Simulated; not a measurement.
# Band extrema and thermoelectric coefficients of AlGaAs2 ([001] superlattice of 3 + 3 monolayers, cell built by hand), part 2 of 4

Aim: where do the bands of AlGaAs2 ([001] superlattice of 3 + 3 monolayers, cell built by hand) have their extrema, how heavy are electrons and holes, and what Seebeck coefficient follows?

DFT r2SCAN, scalar-relativistic, plane waves, PAW; PAW set soft_1.

So far, gap on the ground-state mesh (eV): step 2 (a first look on a coarse mesh) 1.68.

The structure was built from a prototype and need not be the compound's stable phase.

## (3) Relaxation

Band edges move by tens of meV for each per cent of volume, so cell and ions are relaxed before anything is read from the bands.

File input.yaml:

```yaml
crystal:
  lattice:
    - [4.000103, 0.0, 0.0]
    - [0.0, 4.000103, 0.0]
    - [0.0, 0.0, 16.971]
  atoms:
    - { symbol: Ga, position: [0.0, 0.0, 0.833333] }
    - { symbol: As, position: [0.0, 0.5, 0.916667] }
    - { symbol: Ga, position: [0.5, 0.5, 0.0] }
    - { symbol: As, position: [0.5, 0.0, 0.083333] }
    - { symbol: Ga, position: [0.0, 0.0, 0.166667] }
    - { symbol: As, position: [0.0, 0.5, 0.25] }
    - { symbol: Al, position: [0.5, 0.5, 0.333333] }
    - { symbol: As, position: [0.5, 0.0, 0.416667] }
    - { symbol: Al, position: [0.0, 0.0, 0.5] }
    - { symbol: As, position: [0.0, 0.5, 0.583333] }
    - { symbol: Al, position: [0.5, 0.5, 0.666667] }
    - { symbol: As, position: [0.5, 0.0, 0.75] }
kpoints:
  mp_grid: { grid: [6, 6, 2] }
hamiltonian:
  xc: r2scan
  pseudopotentials: { kind: paw, paw: { folder: soft_1 } }
scf:
  occupations: { method: gaussian, width: 0.02 }
output:
  forces: true
  stress: true
  eigenvalues: true
  write_density: true
  write_potential: true
  elf: true
  volumetric_format: npy
relax:
  adjacent_minimum: "off"
  f_tol: 0.005
  max_steps: 80
  cell: { stress_tol: 0.05 }
```

Launch:

```bash
$ dft run input.yaml --threads 4 --pin off --max-ram 10240MiB --backend cpu --events-out ev --progress --plain --runs-dir out
```

Numbers of over 12 decimals in the logs are rounded to 6 here.

What it wrote:

```text
[...]
Crystal: 12 atoms, lattice volume = 271.550 Å³
Basis set: ecut = 500 eV, 6909 PW (Γ), exchange–correlation on 120×120×500 points (64 copies of the dense FFT grid, shifted against one another)
Bands: 83, of which v1, the nominal top of the filled ones, is band 69 counted from 1 (68 counted from 0)
Symmetry: 8 space group operations
[...]
k-points: 20 of 72
[...]
SCF iter   1: F=—  HF=-42186.248213 eV  |F-HF|=—  |Δ(HF+E_count)|=         —  Δρ=4.59e-2  dr2=4.84e0  dr2_τ=5.08e-2  ethr=3.10e-3  ⟨swp⟩=6.2  Hψ=6344  notcnv=0  defer=11
[...]
SCF iter  10: F=-42186.038890 eV  HF=-42186.038890 eV  |F-HF|=3.43e-8  |Δ(HF+E_count)|=   1.37e-8  Δρ=2.72e-6  dr2=2.64e-8  dr2_τ=2.00e-10  ethr=7.25e-11  ⟨swp⟩=16.2  Hψ=15021  notcnv=0
SCF 1 converged in 10 iterations: F = -42186.038890 eV  dr2 = 2.64e-8
  Residual-converged pass: ⟨swp⟩=1.1  Hψ=1741  notcnv=0  max |occ|·‖R‖ = 6.1e-9 eV (tolerance 1.0e-8 eV)  dr2=2.64e-8  dr2_τ=2.00e-10  dr2_onsite=4.06e-8  max |Δocc| = 0.0e0
[...]
relax step   1: F+E_penalty+E_count = -42186.03889031 eV  Δ(F+E_penalty+E_count) = +0.000e0 eV  max|allowed force component| = 3.975e-2 eV/Å  Δτ_max = 0.0000 Å  P = +0.578 GPa  Ω = 271.550 Å³  (10 SCF iters, dr2 threshold 1.00e-7 eV, accepted)
Crystal: 12 atoms, lattice volume = 273.566 Å³
Basis set: ecut = 500 eV, 6989 PW (Γ), exchange–correlation on 120×120×500 points (64 copies of the dense FFT grid, shifted against one another)
[...]
iter 1 solved again at ethr=9.96e-7 eV; its pass at ethr=3.10e-3 eV (dr2=1.37e-3 eV) is discarded
[...]
SCF iter   5: F=-42186.042809 eV  HF=-42186.042810 eV  |F-HF|=1.84e-7  |Δ(HF+E_count)|=   1.25e-6  Δρ=1.37e-5  dr2=6.23e-7  dr2_τ=9.99e-9  ethr=7.24e-10  ⟨swp⟩=9.3  Hψ=12777  notcnv=0
SCF 2 converged in 5 iterations: F = -42186.042809 eV  dr2 = 6.23e-7
[...]
relax step   2: F+E_penalty+E_count = -42186.04280949 eV  Δ(F+E_penalty+E_count) = -3.919e-3 eV  max|allowed force component| = 5.997e-3 eV/Å  Δτ_max = 0.0082 Å  P = +0.015 GPa  Ω = 273.566 Å³  energy of the carried Pulay correction = -3.330e-4 eV  (5 SCF iters, dr2 threshold 1.00e-6 eV, accepted)
Crystal: 12 atoms, lattice volume = 273.664 Å³
Basis set: ecut = 500 eV, 6965 PW (Γ), exchange–correlation on 120×120×500 points (64 copies of the dense FFT grid, shifted against one another)
[...]
SCF iter   6: F=-42186.042888 eV  HF=-42186.042888 eV  |F-HF|=2.79e-9  |Δ(HF+E_count)|=   3.10e-8  Δρ=1.02e-6  dr2=4.98e-9  dr2_τ=5.84e-11  ethr=8.06e-12  ⟨swp⟩=8.8  Hψ=9546  notcnv=0
SCF 3 converged in 6 iterations: F = -42186.042888 eV  dr2 = 4.98e-9
relax step   3: F+E_penalty+E_count = -42186.04288761 eV  Δ(F+E_penalty+E_count) = -7.812e-5 eV  max|allowed force component| = 2.549e-3 eV/Å  Δτ_max = 0.0032 Å  P = -0.010 GPa  Ω = 273.664 Å³  energy of the carried Pulay correction = -3.491e-4 eV  (6 SCF iters, dr2 threshold 1.11e-8 eV, accepted)
[...]
SCF iter   5: F=-42186.043191 eV  HF=-42186.043191 eV  |F-HF|=1.46e-11  |Δ(HF+E_count)|=  1.96e-10  Δρ=1.20e-7  dr2=2.23e-11  dr2_τ=3.91e-12  ethr=1.00e-12  ⟨swp⟩=6.7  Hψ=7457  notcnv=0
SCF 4 converged in 5 iterations: F = -42186.043191 eV  dr2 = 2.23e-11
relax step   4: F+E_penalty+E_count = -42186.04319123 eV  Δ(F+E_penalty+E_count) = -3.036e-4 eV  max|allowed force component| = 2.558e-3 eV/Å  Δτ_max = 0.0000 Å  P = -0.009 GPa  Ω = 273.664 Å³  stress off target by 2.16e-2 GPa  SCF on the basis re-selected at this cell (its energy is not comparable with the rows above)  (5 SCF iters)
basis re-selected at this cell: Δ(F+E_penalty+E_count) = -3.036e-4 eV, ΔP = +0.001 GPa vs the last step (what re-selecting the basis moved, of the pressure what is left beyond the Pulay correction that the steps carried, after the strain that the cell walked since its last selection, with what the two solves' SCF thresholds leave and, on support functions, any second-order correction that the steps lacked; it is no m [...]
SCF converged after 5 iterations
Free energy (F): -42186.043191 eV
[...]
Internal energy: -42186.043191 eV  (E = F + TS)
E sigma→0 (E₀):  -42186.043191 eV
Fermi energy:    7.541504 eV
[...]
--- Forces (eV/Å), atoms counted from 1 ---
  atom   1  Ga     0.00000000     0.00000000     0.00060717
  atom   2  As     0.00000000     0.00000000     0.00033316
  atom   3  Ga     0.00000000     0.00000000    -0.00000000
  atom   4  As     0.00000000    -0.00000000    -0.00033316
  atom   5  Ga     0.00000000     0.00000000    -0.00060717
  atom   6  As    -0.00000000     0.00000000    -0.00255823
  atom   7  Al    -0.00000000     0.00000000    -0.00103747
  atom   8  As    -0.00000000     0.00000000     0.00024066
  atom   9  Al    -0.00000000    -0.00000000     0.00000000
  atom  10  As    -0.00000000    -0.00000000    -0.00024066
  atom  11  Al    -0.00000000     0.00000000     0.00103747
  atom  12  As     0.00000000    -0.00000000     0.00255823
  max |Σ_I F_I| component: 1.20e-16 eV/Å
--- Stress (GPa, compression-positive) ---
       -0.003055       0.000000      -0.000000
        0.000000      -0.003055       0.000000
       -0.000000       0.000000      -0.021593
  P = ⅓ Tr σ = -0.0092 GPa (-0.092 kbar)
--- Band table (eV; the first three rows and the last of 20) ---
  k-point 0: bands = [... 65 lower, 5.7867, 6.7055, 6.7217, 6.7217, 8.3611, 8.4266, 8.7789, 8.8648, ... 10 higher]
  k-point 1: bands = [... 65 lower, 6.2613, 6.2613, 6.5488, 6.5488, 8.3845, 8.7072, 9.0033, 9.0895, ... 10 higher]
  k-point 2: bands = [... 65 lower, 5.8924, 5.9819, 6.1731, 6.6292, 8.8478, 9.2458, 9.3350, 9.3839, ... 10 higher]
  k-point 19: bands = [... 65 lower, 4.0186, 4.0186, 4.0326, 4.0326, 8.8486, 8.8486, 9.1514, 9.1514, ... 10 higher]
--- Relaxed structure (3 steps of the walk, 3 accepted, 1 SCFs on fresh bases) ---
  F+E_penalty+E_count = -42186.04319123 eV   max|allowed force component| = 2.558e-3 eV/Å   (the final SCF, on the basis selected at the relaxed cell)
  cell:  # Å, volume = 273.6642 Å³
    - [4.013393, 0, 9.819445238352344e-19]
    - [0, 4.013393, 0]
    - [4.166037853027219e-18, 0, 16.990051]
  atoms:
    - { symbol: Ga, position: [0, 0, 0.833654] }
    - { symbol: As, position: [0, 0.5, 0.916843] }
    - { symbol: Ga, position: [0.5, 0.5, 0] }
    - { symbol: As, position: [0.5, 0, 0.083157] }
    - { symbol: Ga, position: [0, 0, 0.166346] }
    - { symbol: As, position: [0, 0.5, 0.249897] }
    - { symbol: Al, position: [0.5, 0.5, 0.333032] }
    - { symbol: As, position: [0.5, 0, 0.416499] }
    - { symbol: Al, position: [0, 0, 0.500000] }
    - { symbol: As, position: [0, 0.5, 0.583501] }
    - { symbol: Al, position: [0.5, 0.5, 0.666968] }
    - { symbol: As, position: [0.5, 0, 0.750103] }
```

It took 3.4 min on 4 threads of Intel Xeon at 2.50GHz (Skylake/Cascade Lake), shared host; peak memory 1.5 GiB.

Step by step:

```csv
step,energy less that of the first step (eV),largest force component (eV/Å),pressure (GPa),volume (Å³)
1,0.0000,0.0398,0.58,271.55
2,-0.0039,0.0060,0.01,273.57
3,-0.0040,0.0025,-0.01,273.66
4*,-0.0043,0.0026,-0.01,273.66
```

Relaxation steps marked * repeat the geometry before them on a plane-wave basis chosen anew for their cell, so energy and pressure can jump there.

Forces are held to the 8 operations that the run works with; a distortion that breaks them can't arise in this run.

```csv
"conventional cell, symmetrised",before,after,change
a (Å),4.000,4.013,+0.3 %
b (Å),4.000,4.013,+0.3 %
c (Å),16.971,16.990,+0.1 %
volume (Å³/atom),22.63,22.81,+0.8 %
```

This step gave:

```yaml
free_energy: -42186.0432 eV
pressure: -0.009234 GPa
energy_per_atom: -3515.5036 eV
volume_per_atom: 22.81 Å³/atom
gap_on_the_ground_state_mesh: 1.639 eV
direct_gap_on_the_ground_state_mesh: 1.639 eV
```

ELF in the ac plane at fractional y = 0.000, with atoms of Ga and As and Al within 0.2 Å of it. It is the smooth field of the valence electrons, not physical close to the nuclei.

Values, 24 rows by 14 columns, each cell a mean:
```
0.02 0.02 0.02 0.03 0.06 0.11 0.16 0.17 0.14 0.09 0.04 0.03 0.02 0.02
0.14 0.13 0.09 0.06 0.03 0.02 0.01 0.01 0.02 0.02 0.04 0.07 0.11 0.13
0.24 0.24 0.23 0.20 0.13 0.07 0.03 0.03 0.04 0.08 0.16 0.21 0.24 0.24
0.10 0.07 0.19 0.25 0.31 0.35 0.33 0.32 0.34 0.35 0.28 0.24 0.14 0.05
0.10 0.13 0.27 0.46 0.70 0.72 0.64 0.61 0.67 0.73 0.62 0.40 0.20 0.11
0.25 0.34 0.58 0.72 0.68 0.47 0.19 0.15 0.27 0.54 0.72 0.70 0.47 0.30
0.09 0.18 0.41 0.55 0.58 0.50 0.32 0.29 0.38 0.53 0.58 0.53 0.31 0.14
0.02 0.03 0.12 0.26 0.45 0.56 0.63 0.64 0.61 0.54 0.38 0.22 0.07 0.03
0.02 0.02 0.03 0.04 0.08 0.14 0.21 0.23 0.19 0.12 0.06 0.03 0.02 0.02
0.15 0.13 0.10 0.07 0.04 0.02 0.02 0.02 0.02 0.03 0.05 0.07 0.11 0.14
0.28 0.28 0.24 0.18 0.11 0.07 0.04 0.03 0.05 0.07 0.14 0.20 0.26 0.28
0.25 0.06 0.17 0.38 0.48 0.45 0.40 0.39 0.42 0.46 0.47 0.33 0.08 0.09
0.16 0.28 0.74 0.88 0.86 0.78 0.67 0.64 0.71 0.80 0.88 0.87 0.57 0.21
0.35 0.56 0.80 0.82 0.71 0.48 0.19 0.15 0.27 0.56 0.77 0.82 0.73 0.49
0.11 0.22 0.47 0.59 0.60 0.50 0.32 0.28 0.38 0.54 0.61 0.57 0.37 0.17
0.02 0.04 0.13 0.28 0.46 0.57 0.64 0.65 0.62 0.55 0.39 0.24 0.08 0.03
0.02 0.02 0.02 0.04 0.09 0.15 0.22 0.24 0.20 0.13 0.06 0.03 0.02 0.02
0.14 0.12 0.09 0.06 0.03 0.02 0.02 0.02 0.02 0.02 0.04 0.07 0.11 0.13
0.23 0.24 0.23 0.20 0.13 0.07 0.03 0.03 0.04 0.08 0.16 0.21 0.24 0.24
0.10 0.07 0.19 0.25 0.32 0.35 0.32 0.31 0.33 0.35 0.28 0.24 0.14 0.06
0.10 0.12 0.27 0.46 0.70 0.72 0.64 0.61 0.67 0.73 0.62 0.40 0.20 0.11
0.26 0.34 0.59 0.73 0.70 0.48 0.20 0.16 0.28 0.55 0.74 0.71 0.48 0.31
0.10 0.18 0.42 0.56 0.59 0.50 0.32 0.28 0.38 0.54 0.59 0.54 0.32 0.15
0.02 0.03 0.11 0.25 0.43 0.53 0.60 0.61 0.58 0.51 0.36 0.21 0.07 0.03
```
Columns run along a (4.0 Å), rows up along c (17.0 Å). Atoms in or near the plane, at fractional coordinates: Ga at (0.00, 0.83), As at (0.50, 0.08), Ga at (0.00, 0.17), As at (0.50, 0.42), Al at (0.00, 0.50), As at (0.50, 0.75).

Valence density in the ac plane at fractional y = 0.000, with atoms of Ga and As and Al within 0.2 Å of it. It is the smooth field of the valence electrons, not physical close to the nuclei.

Values in e/Å³, 24 rows by 14 columns, each cell a mean:
```
 0  0  0  0  0  0  0  0  0  0  0  0  0  0
 0  0  0  0  0  0  0  0  0  0  0  0  0  0
 1  0  0  0  0  0  0  0  0  0  0  0  0  0
24 10  1  0  0  0  0  0  0  0  0  0  3 14
12  5  1  0  0  0  1  1  1  0  0  1  2  7
 0  0  0  0  1  3 16 24 10  2  1  0  0  0
 0  0  0  0  1  2  9 13  5  1  0  0  0  0
 0  0  0  0  0  0  0  0  0  0  0  0  0  0
 0  0  0  0  0  0  0  0  0  0  0  0  0  0
 0  0  0  0  0  0  0  0  0  0  0  0  0  0
 0  0  0  0  0  0  0  0  0  0  0  0  0  0
 0  0  0  0  0  0  0  0  0  0  0  0  0  0
 0  0  0  0  0  0  1  1  1  0  0  0  0  0
 0  0  0  0  1  3 16 23 10  2  1  0  0  0
 0  0  0  0  1  2  9 13  5  1  0  0  0  0
 0  0  0  0  0  0  0  0  0  0  0  0  0  0
 0  0  0  0  0  0  0  0  0  0  0  0  0  0
 0  0  0  0  0  0  0  0  0  0  0  0  0  0
 1  0  0  0  0  0  0  0  0  0  0  0  0  0
23 10  1  0  0  0  0  0  0  0  0  0  3 14
12  5  1  0  0  0  1  1  1  0  0  1  2  7
 0  0  0  0  1  3 16 24 10  2  1  0  0  0
 0  0  0  0  1  2  9 13  5  1  0  0  0  0
 0  0  0  0  0  0  0  0  0  0  0  0  0  0
```
Columns run along a (4.0 Å), rows up along c (17.0 Å). Atoms in or near the plane, at fractional coordinates: Ga at (0.00, 0.83), As at (0.50, 0.08), Ga at (0.00, 0.17), As at (0.50, 0.42), Al at (0.00, 0.50), As at (0.50, 0.75).

Electrostatic potential energy in the ac plane at fractional y = 0.000, with atoms of Ga and As and Al within 0.2 Å of it. With pseudopotentials it is smooth inside the atoms' cores, unlike the true potential.

Ten even steps from '0' (-9 eV) to '9' (30 eV), each cell a mean:
```
55555544455555
44445555555444
22334455544322
99313444443159
76223211122136
33320178501333
44430045201444
55544332334455
55555444445555
44444555544444
11234444444321
63013444442004
31013211122102
23320178501333
44430045202444
55544332334455
55555444445555
44445555555444
22334455444322
98313444443159
76223211122147
33320178501333
44430045201444
55544322334455
```
Columns run along a (4.0 Å; values clipped at the 3rd and 97th percentile), rows up along c (17.0 Å). Atoms in or near the plane, at fractional coordinates: Ga at (0.00, 0.83), As at (0.50, 0.08), Ga at (0.00, 0.17), As at (0.50, 0.42), Al at (0.00, 0.50), As at (0.50, 0.75).

(Part 2 of 4 ends here.)

[Launcher and loader lines and one remark on files are left out of these logs.]

[Logs are printed without paths, hosts, clocks, repeated set-up lines and the standing remarks that a program may print on its own settings, such as how far it seeks lower states.]

[Hosts, paths, dates, database ids (printed as entryN), source tags and the programs' standing remarks are cut or masked in the printed files.]
